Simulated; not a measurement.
Records of electronic-structure calculations.

```
Au wire along [110], 19 atoms a period: bands along the axis
1.0
    15.12000    0.00000    0.00000
     0.00000   18.56600    0.00000
     0.00000    0.00000    2.80812
Au
19
Direct
  0.22691 0.65724 0.00000
  0.21570 0.50000 0.00000
  0.50000 0.65376 0.00000
  0.50000 0.50000 0.00000
  0.50000 0.80482 0.00000
  0.77309 0.65724 0.00000
  0.78430 0.50000 0.00000
  0.35374 0.25627 0.50000
  0.35915 0.42231 0.50000
  0.35915 0.57769 0.50000
  0.35374 0.74373 0.50000
  0.64626 0.25627 0.50000
  0.64085 0.42231 0.50000
  0.64085 0.57769 0.50000
  0.64626 0.74373 0.50000
  0.22691 0.34276 0.00000
  0.50000 0.34624 0.00000
  0.50000 0.19518 0.00000
  0.77309 0.34276 0.00000
# method: DFT PBE, plane waves, PAW; relaxation of a wire's period; PAW set soft_1 (and 1 further level or step)
# program: unnamed code
# settings of one run: cutoff 420 eV, 1×1×28 k-mesh, Fermi-Dirac occupations, smearing width 0.05 eV, PAW set soft 1
# cost: 2 runs, 13 min in all on 4 threads of Arm Neoverse V1, shared host (the runs of this entry)
# notes: Values taken over the cell’s volume include its vacuum. Spin-orbit coupling is left out.
# cell length, PBE: 2.808 Å
# ballistic conductance by band crossings, a lower bound, PBE: 16 G₀
```

[Logs are printed without paths, hosts, clocks, repeated set-up lines and the standing remarks that a program may print on its own settings, such as how far it seeks lower states.]

[Hosts, paths, dates, database ids (printed as entryN), source tags and the programs' standing remarks are cut or masked in the printed files.]
